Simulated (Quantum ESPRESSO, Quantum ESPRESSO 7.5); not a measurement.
# 1T-ZrSe2, 1 layer: a series in biaxial strain

What law, if any, do the results for 1T-ZrSe2, 1 layer follow against biaxial strain?

Method: plane-wave DFT, PBE, GBRV ultrasoft pseudopotentials, in Quantum ESPRESSO 7.5.

Report form: the programs' logs are mostly left out.

### Step 1. The structure

The cell holds 3 atoms: 2 Se and 1 Zr. Cell: a = 3.800 Å, b = 3.800 Å, c = 18.463 Å, α = 90.0°, β = 90.0°, γ = 120.0°. It derives from ZrSe2. Vacuum lies along c.

Set-up: Cell and atoms are first relaxed; each strained cell is then held and the atoms relax in it. A periodic run with 15 Å of vacuum in the starting cell gives the vacuum levels, and bands follow along a path.

Members -2, -1, 0, 1 and 2 took the same steps and show in the table alone.

### Step 2. Variable-cell relaxation of the reference

What the set-up leaves free in this member is relaxed.

Input file ref.relax.in:

```
&control
  prefix = 'ref.relax'
  outdir = './out'
  pseudo_dir = './pseudo'
  nstep = 80
  forc_conv_thr = 0.0004
  calculation = 'vc-relax'
  etot_conv_thr = 1e-06
/
&system
  ibrav = 0
  nat = 3
  ntyp = 2
  ecutwfc = 50
  ecutrho = 250
  occupations = 'smearing'
  smearing = 'fd'
  degauss = 0.004
/
&electrons
  conv_thr = 1e-09
  mixing_beta = 0.4
  electron_maxstep = 120
  mixing_mode = 'plain'
/
&ions
/
&cell
  cell_dofree = '2Dxy'
  press_conv_thr = 0.3
/
ATOMIC_SPECIES
  Se  78.9710  se_pbe_v1.uspp.F.UPF
  Zr  91.2240  zr_pbe_v1.uspp.F.UPF
CELL_PARAMETERS angstrom
  3.80000000000000 0.00000000000000 0.00000000000000
  -1.90000000000000 3.29089653438087 0.00000000000000
  0.00000000000000 0.00000000000000 18.46334616616166
ATOMIC_POSITIONS crystal
  Se  0.666666666700 0.333333333300 0.406210224978
  Zr  0.000000000000 0.000000000000 0.500000000000
  Se  0.333333333300 0.666666666700 0.593789775022
K_POINTS automatic
  12 12 1 0 0 0
```

Command:

```sh
OMP_NUM_THREADS=1 mpirun -n 4 pw.x -nk 4 -in ref.relax.in > ref.relax.out
```

Elapsed: 3.5 min, on 4 MPI ranks of Arm Neoverse V2, shared host; peak memory 0.75 GiB; 14 min of CPU time.

The steps of the relaxation:

```csv
step,energy less that of the first step (eV),largest force (eV/Å),volume (Å³)
1,0.0000,1.3330,230.89
2,-0.0752,1.0800,229.76
3,-0.1382,0.7864,228.60
4,-0.1921,0.3182,227.03
5,-0.2010,0.0177,226.36
6,-0.2016,0.0259,226.65
7,-0.2023,0.0276,226.97
8,-0.2033,0.0250,227.44
9,-0.2045,0.0196,228.16
10,-0.2057,0.0111,229.24
11,-0.2063,0.0003,230.60
12,-0.2063,0.0000,230.63
13,-0.2063,0.0001,230.63
```

```csv
cell as run,before,after,change
a (Å),3.800,3.798,-0.1 %
b (Å),3.800,3.798,-0.1 %
```

The atoms that moved most (Å, along periodic axes as changes of fractional coordinates times the final cell, across vacuum about the mean position):

```csv
atom,dx,dy,dz,length
Se3,0.000,0.000,-0.149,0.149
Se1,0.000,0.000,0.149,0.149
```

Final coordinates:

```
CELL_PARAMETERS angstrom
3.79782 0.00000 0.00000
-1.89891 3.28901 0.00000
0.00000 0.00000 18.46335
ATOMIC_POSITIONS crystal
Se 0.66667 0.33333 0.41427
Zr 0.00000 0.00000 0.50000
Se 0.33333 0.66667 0.58573
```

 The last row is no step: it is a fresh SCF in the final cell with a new plane-wave basis, -0 meV from the row before.

Read from the output:

* free energy: -2539.5953 eV
* energy at zero smearing: -2539.5952 eV
* Fermi energy: -1.096 eV

### Step 3. Relaxing the ions, -4 %

Input file m0.relax.in:

```
&control
  prefix = 'm0.relax'
  outdir = './out'
  pseudo_dir = './pseudo'
  nstep = 40
  forc_conv_thr = 0.0003
  calculation = 'relax'
  tstress = .true.
/
&system
  ibrav = 0
  nat = 3
  ntyp = 2
  ecutwfc = 50
  ecutrho = 250
  occupations = 'smearing'
  smearing = 'fd'
  degauss = 0.002
/
&electrons
  conv_thr = 1e-09
  mixing_beta = 0.4
  electron_maxstep = 120
  mixing_mode = 'plain'
/
&ions
/
ATOMIC_SPECIES
  Se  78.9710  se_pbe_v1.uspp.F.UPF
  Zr  91.2240  zr_pbe_v1.uspp.F.UPF
CELL_PARAMETERS angstrom
  3.64591095264000 0.00000000000000 0.00000000000000
  -1.82295547680000 3.15745150560000 0.00000000000000
  0.00000000000000 0.00000000000000 18.46334616600000
ATOMIC_POSITIONS crystal
  Se  0.666666666700 0.333333333300 0.414267133900
  Zr  0.000000000000 0.000000000000 0.500000000000
  Se  0.333333333300 0.666666666700 0.585732866100
K_POINTS automatic
  12 12 1 0 0 0
```

Command:

```sh
OMP_NUM_THREADS=1 mpirun -n 4 pw.x -nk 4 -in m0.relax.in > m0.relax.out
```

The job ended after 67 s (4 MPI ranks; peak memory 0.68 GiB; 4.4 min of CPU time).

The steps of the relaxation:

```csv
step,energy less that of the first step (eV),largest force (eV/Å)
1,0.0000,0.7704
2,-0.0215,0.5869
3,-0.0386,0.3915
4,-0.0516,0.1095
5,-0.0527,0.0014
```

The atoms that moved most (Å):

```csv
atom,dx,dy,dz,length
Se3,0.000,0.000,0.070,0.070
Se1,0.000,0.000,-0.070,0.070
```

The relaxed structure:

```
CELL_PARAMETERS angstrom
3.64591 0.00000 0.00000
-1.82296 3.15745 0.00000
0.00000 0.00000 18.46335
ATOMIC_POSITIONS crystal
Se 0.66667 0.33333 0.41050
Zr 0.00000 0.00000 0.50000
Se 0.33333 0.66667 0.58950
```

The relaxation lowers the energy by 18 meV an atom.

Numbers from this step:

* free energy: -2539.4917 eV
* energy at zero smearing: -2539.4909 eV
* Fermi energy: -0.6427 eV

### Step 4. Self-consistent run, -4 %

The self-consistent run of this member.

Input file m0.scf.in:

```
&control
  prefix = 'm0.scf'
  outdir = './out'
  pseudo_dir = './pseudo'
  calculation = 'scf'
  tprnfor = .true.
/
&system
  ibrav = 0
  nat = 3
  ntyp = 2
  ecutwfc = 40
  ecutrho = 200
  occupations = 'smearing'
  smearing = 'fd'
  degauss = 0.002
  nbnd = 16
/
&electrons
  conv_thr = 1e-09
  mixing_beta = 0.4
  electron_maxstep = 120
  mixing_mode = 'plain'
/
ATOMIC_SPECIES
  Se  78.9710  se_pbe_v1.uspp.F.UPF
  Zr  91.2240  zr_pbe_v1.uspp.F.UPF
CELL_PARAMETERS angstrom
  3.64591095264000 0.00000000000000 0.00000000000000
  -1.82295547680000 3.15745150560000 0.00000000000000
  0.00000000000000 0.00000000000000 18.46334616600000
ATOMIC_POSITIONS crystal
  Se  0.666666666700 0.333333333300 0.410496330300
  Zr  0.000000000000 0.000000000000 0.500000000000
  Se  0.333333333300 0.666666666700 0.589503669700
K_POINTS automatic
  12 12 1 0 0 0
```

Command:

```sh
OMP_NUM_THREADS=1 mpirun -n 4 pw.x -nk 4 -in m0.scf.in > m0.scf.out
```

Wall time 13 s (4 MPI ranks); peak memory 0.43 GiB.

Read from the output:

| Property | Result |
| --- | --- |
| free energy | -2539.4896 eV |
| energy at zero smearing | -2539.4888 eV |
| valence top, on the run's zero | -0.5945 eV |
| conduction bottom, on the run's zero | -0.6358 eV |

By band count these two levels touch or overlap: there is no gap, and they are no band edges.

### Step 5. Electrostatic potential, -4 %

plot_num = 11 writes the bare and Hartree potential, from which vacuum levels or, in a crystal, the mean potential are read.

Input file m0.pot.in:

```
&inputpp
  prefix = 'm0.scf'
  outdir = './out'
  filplot = 'm0.pot.dat'
  plot_num = 11
/
```

Command:

```sh
OMP_NUM_THREADS=1 mpirun -n 4 pp.x -in m0.pot.in > m0.pot.out
```

Wall time 0.92 s (4 MPI ranks); peak memory 0.09 GiB.

Numbers from this step:

| Property | Result |
| --- | --- |
| work function of the upper face | 5.247 eV |
| slope of the potential above | 4.54e-5 eV/Å |
| upper vacuum line continued to the top atoms, over the Fermi level | 5.247 eV |
| work function of the lower face | 5.247 eV |
| slope of the potential below | -2.10e-5 eV/Å |
| lower vacuum line continued to the bottom atoms, over the Fermi level | 5.247 eV |

Electrostatic potential energy of an electron; zero at the Fermi level. The potential energy, planar mean by z:

z (Å), potential energy, planar mean (eV) and a bar from the least value:
```
      0.0        5.2 ##############################
      0.5        5.2 ##############################
      1.0        5.2 ##############################
      1.5        5.2 ##############################
      2.0        5.2 ##############################
      2.5        5.2 ##############################
      3.0        5.2 ##############################
      3.5        5.2 ##############################
      4.0        5.2 ##############################
      4.5        5.2 ##############################
      5.0        5.2 ##############################
      5.5        5.2 ##############################
      6.0        4.9 ##############################
      6.5        3.5 ############################
      7.0       -2.5 ####################
      7.5      -12.1 ########
      8.0       -8.4 #############
      8.5       -6.1 ###############
      9.0      -18.2 
      9.5      -17.3 #
     10.0       -5.7 ################
     10.5       -9.0 ############
     11.0      -11.7 ########
     11.5       -1.7 #####################
     12.0        3.7 ############################
     12.5        4.9 ##############################
     13.0        5.2 ##############################
     13.5        5.2 ##############################
     14.0        5.2 ##############################
     14.5        5.2 ##############################
     15.0        5.2 ##############################
     15.5        5.2 ##############################
     16.0        5.2 ##############################
     16.5        5.2 ##############################
     17.0        5.2 ##############################
     17.5        5.2 ##############################
     18.0        5.2 ##############################
```

### Step 6. Band structure, -4 %

Bands along a path place the edges.

m0.bands.in is the input of step 4 with these lines changed:

```diff
@@ -1,7 +1,6 @@
 &control
-  prefix = 'm0.scf'
+  prefix = 'm0.bands'
   outdir = './out'
   pseudo_dir = './pseudo'
-  calculation = 'scf'
-  tprnfor = .true.
+  calculation = 'bands'
 /
@@ -16,6 +15,6 @@
   degauss = 0.002
-  nbnd = 16
+  nbnd = 18
 /
 &electrons
-  conv_thr = 1e-09
+  conv_thr = 1e-07
   mixing_beta = 0.4
@@ -35,3 +34,7 @@
   Se  0.333333333300 0.666666666700 0.589503669700
-K_POINTS automatic
-  12 12 1 0 0 0
+K_POINTS crystal_b
+4
+  0.0000000000 0.0000000000 0.0000000000 12
+  0.5000000000 0.0000000000 0.0000000000 12
+  0.3333333333 0.3333333333 0.0000000000 12
+  0.0000000000 0.0000000000 0.0000000000 1
```

Command:

```sh
cp -r out/m0.scf.save out/m0.bands.save
cp out/m0.scf.xml out/m0.bands.xml
OMP_NUM_THREADS=1 mpirun -n 4 pw.x -nk 4 -in m0.bands.in > m0.bands.out
```

Run time: 21 s. Hardware: 4 MPI ranks; peak memory 0.32 GiB; 84 s of CPU time.

Read from the output:

| Quantity | Value |
| --- | --- |
| valence top, on the run's zero | -0.5943 eV |
| conduction bottom, on the run's zero | -0.6356 eV |

Band numbers count within the set of bands kept for display. Electronic bands along the path, in eV, zero at the Fermi level; # counts the bands kept:

```csv
point,#3,#4,#5,#6,#7,#8,#9,#10
Γ,-2.43,-1.65,0.05,0.05,1.07,1.07,1.24,4.33
halfway,-2.85,-2.31,-1.23,-0.98,0.53,2.23,2.25,3.63
M,-3.03,-2.56,-1.84,-1.05,0.01,2.85,3.31,4.69
halfway,-2.87,-2.66,-2.33,-1.89,0.98,2.68,2.94,4.05
K,-3.77,-2.49,-2.49,-2.37,2.11,2.26,2.26,4.45
halfway,-3.17,-2.15,-2.00,-1.15,1.20,1.55,2.78,3.66
Γ,-2.43,-1.65,0.05,0.05,1.07,1.07,1.24,4.33
```

By band count these two levels touch or overlap: there is no gap, and they are no band edges.

### Step 7. Relaxing the ions, -3 %

Input file m1.relax.in:

```
&control
  prefix = 'm1.relax'
  outdir = './out'
  pseudo_dir = './pseudo'
  nstep = 40
  forc_conv_thr = 0.0003
  calculation = 'relax'
  tstress = .true.
/
&system
  ibrav = 0
  nat = 3
  ntyp = 2
  ecutwfc = 50
  ecutrho = 250
  occupations = 'smearing'
  smearing = 'fd'
  degauss = 0.002
/
&electrons
  conv_thr = 1e-09
  mixing_beta = 0.4
  electron_maxstep = 120
  mixing_mode = 'plain'
/
&ions
/
ATOMIC_SPECIES
  Se  78.9710  se_pbe_v1.uspp.F.UPF
  Zr  91.2240  zr_pbe_v1.uspp.F.UPF
CELL_PARAMETERS angstrom
  3.68388919173000 0.00000000000000 0.00000000000000
  -1.84194459635000 3.19034162545000 0.00000000000000
  0.00000000000000 0.00000000000000 18.46334616600000
ATOMIC_POSITIONS crystal
  Se  0.666666666700 0.333333333300 0.414267133900
  Zr  0.000000000000 0.000000000000 0.500000000000
  Se  0.333333333300 0.666666666700 0.585732866100
K_POINTS automatic
  12 12 1 0 0 0
```

Command:

```sh
OMP_NUM_THREADS=1 mpirun -n 4 pw.x -nk 4 -in m1.relax.in > m1.relax.out
```

Wall time 70 s (4 MPI ranks); peak memory 0.67 GiB; 4.7 min of CPU time.

The steps of the relaxation:

```csv
step,energy less that of the first step (eV),largest force (eV/Å)
1,0.0000,0.5560
2,-0.0113,0.4275
3,-0.0203,0.2883
4,-0.0273,0.0848
5,-0.0280,0.0021
```

The atoms that moved most (Å):

```csv
atom,dx,dy,dz,length
Se3,0.000,0.000,0.051,0.051
Se1,0.000,0.000,-0.051,0.051
```

The relaxed structure:

```cif
data_structure
_symmetry_space_group_name_H-M 'P 1'
_symmetry_Int_Tables_number 1
_cell_length_a 3.6839
_cell_length_b 3.6839
_cell_length_c 18.4633
_cell_angle_alpha 90.000
_cell_angle_beta 90.000
_cell_angle_gamma 120.000
_cell_volume 217.00
loop_
_atom_site_label
_atom_site_type_symbol
_atom_site_fract_x
_atom_site_fract_y
_atom_site_fract_z
_atom_site_occupancy
Se1 Se 0.66667 0.33333 0.41152 1
Zr2 Zr 0.00000 0.00000 0.50000 1
Se3 Se 0.33333 0.66667 0.58848 1
```

The relaxation lowers the energy by 9 meV an atom.

Numbers from this step:

| Property | Result |
| --- | --- |
| free energy | -2539.5372 eV |
| energy at zero smearing | -2539.5368 eV |
| Fermi energy | -0.7437 eV |

### Step 8. Self-consistent run, -3 %

Input file m1.scf.in:

```
&control
  prefix = 'm1.scf'
  outdir = './out'
  pseudo_dir = './pseudo'
  calculation = 'scf'
  tprnfor = .true.
/
&system
  ibrav = 0
  nat = 3
  ntyp = 2
  ecutwfc = 40
  ecutrho = 200
  occupations = 'smearing'
  smearing = 'fd'
  degauss = 0.002
  nbnd = 16
/
&electrons
  conv_thr = 1e-09
  mixing_beta = 0.4
  electron_maxstep = 120
  mixing_mode = 'plain'
/
ATOMIC_SPECIES
  Se  78.9710  se_pbe_v1.uspp.F.UPF
  Zr  91.2240  zr_pbe_v1.uspp.F.UPF
CELL_PARAMETERS angstrom
  3.68388919173000 0.00000000000000 0.00000000000000
  -1.84194459635000 3.19034162545000 0.00000000000000
  0.00000000000000 0.00000000000000 18.46334616600000
ATOMIC_POSITIONS crystal
  Se  0.666666666700 0.333333333300 0.411516912200
  Zr  0.000000000000 0.000000000000 0.500000000000
  Se  0.333333333300 0.666666666700 0.588483087800
K_POINTS automatic
  12 12 1 0 0 0
```

Command:

```sh
OMP_NUM_THREADS=1 mpirun -n 4 pw.x -nk 4 -in m1.scf.in > m1.scf.out
```

Wall time 14 s (4 MPI ranks); peak memory 0.37 GiB.

Read from the output:

| Item | Value |
| --- | --- |
| free energy | -2539.5352 eV |
| energy at zero smearing | -2539.5347 eV |
| Fermi energy | -0.7436 eV |
| valence top, on the run's zero | -0.7855 eV |
| conduction bottom, on the run's zero | -0.6823 eV |
| gap by band count | 0.1032 eV |

### Step 9. Relaxation with pw.x, 3 %

Input file m7.relax.in:

```
&control
  prefix = 'm7.relax'
  outdir = './out'
  pseudo_dir = './pseudo'
  nstep = 40
  forc_conv_thr = 0.0003
  calculation = 'relax'
  tstress = .true.
/
&system
  ibrav = 0
  nat = 3
  ntyp = 2
  ecutwfc = 50
  ecutrho = 250
  occupations = 'smearing'
  smearing = 'fd'
  degauss = 0.002
/
&electrons
  conv_thr = 1e-09
  mixing_beta = 0.4
  electron_maxstep = 120
  mixing_mode = 'plain'
/
&ions
/
ATOMIC_SPECIES
  Se  78.9710  se_pbe_v1.uspp.F.UPF
  Zr  91.2240  zr_pbe_v1.uspp.F.UPF
CELL_PARAMETERS angstrom
  3.91175862627000 0.00000000000000 0.00000000000000
  -1.95587931365000 3.38768234455000 0.00000000000000
  0.00000000000000 0.00000000000000 18.46334616600000
ATOMIC_POSITIONS crystal
  Se  0.666666666700 0.333333333300 0.414267133900
  Zr  0.000000000000 0.000000000000 0.500000000000
  Se  0.333333333300 0.666666666700 0.585732866100
K_POINTS automatic
  12 12 1 0 0 0
```

Command:

```sh
OMP_NUM_THREADS=1 mpirun -n 4 pw.x -nk 4 -in m7.relax.in > m7.relax.out
```

Run time: 1.7 min. Hardware: 4 MPI ranks; peak memory 0.75 GiB.

(Part 1 of 2 ends here.)

[Logs are printed without paths, hosts, clocks, repeated set-up lines and the standing remarks that a program may print on its own settings, such as how far it seeks lower states.]

[Hosts, paths, dates, database ids (printed as entryN), source tags and the programs' standing remarks are cut or masked in the printed files.]

[Maps of the electrostatic potential energy from the unnamed code leave out the sawtooth potential of an applied field or a dipole correction, so their vacuum need not be flat; planar profiles and work functions include it.]
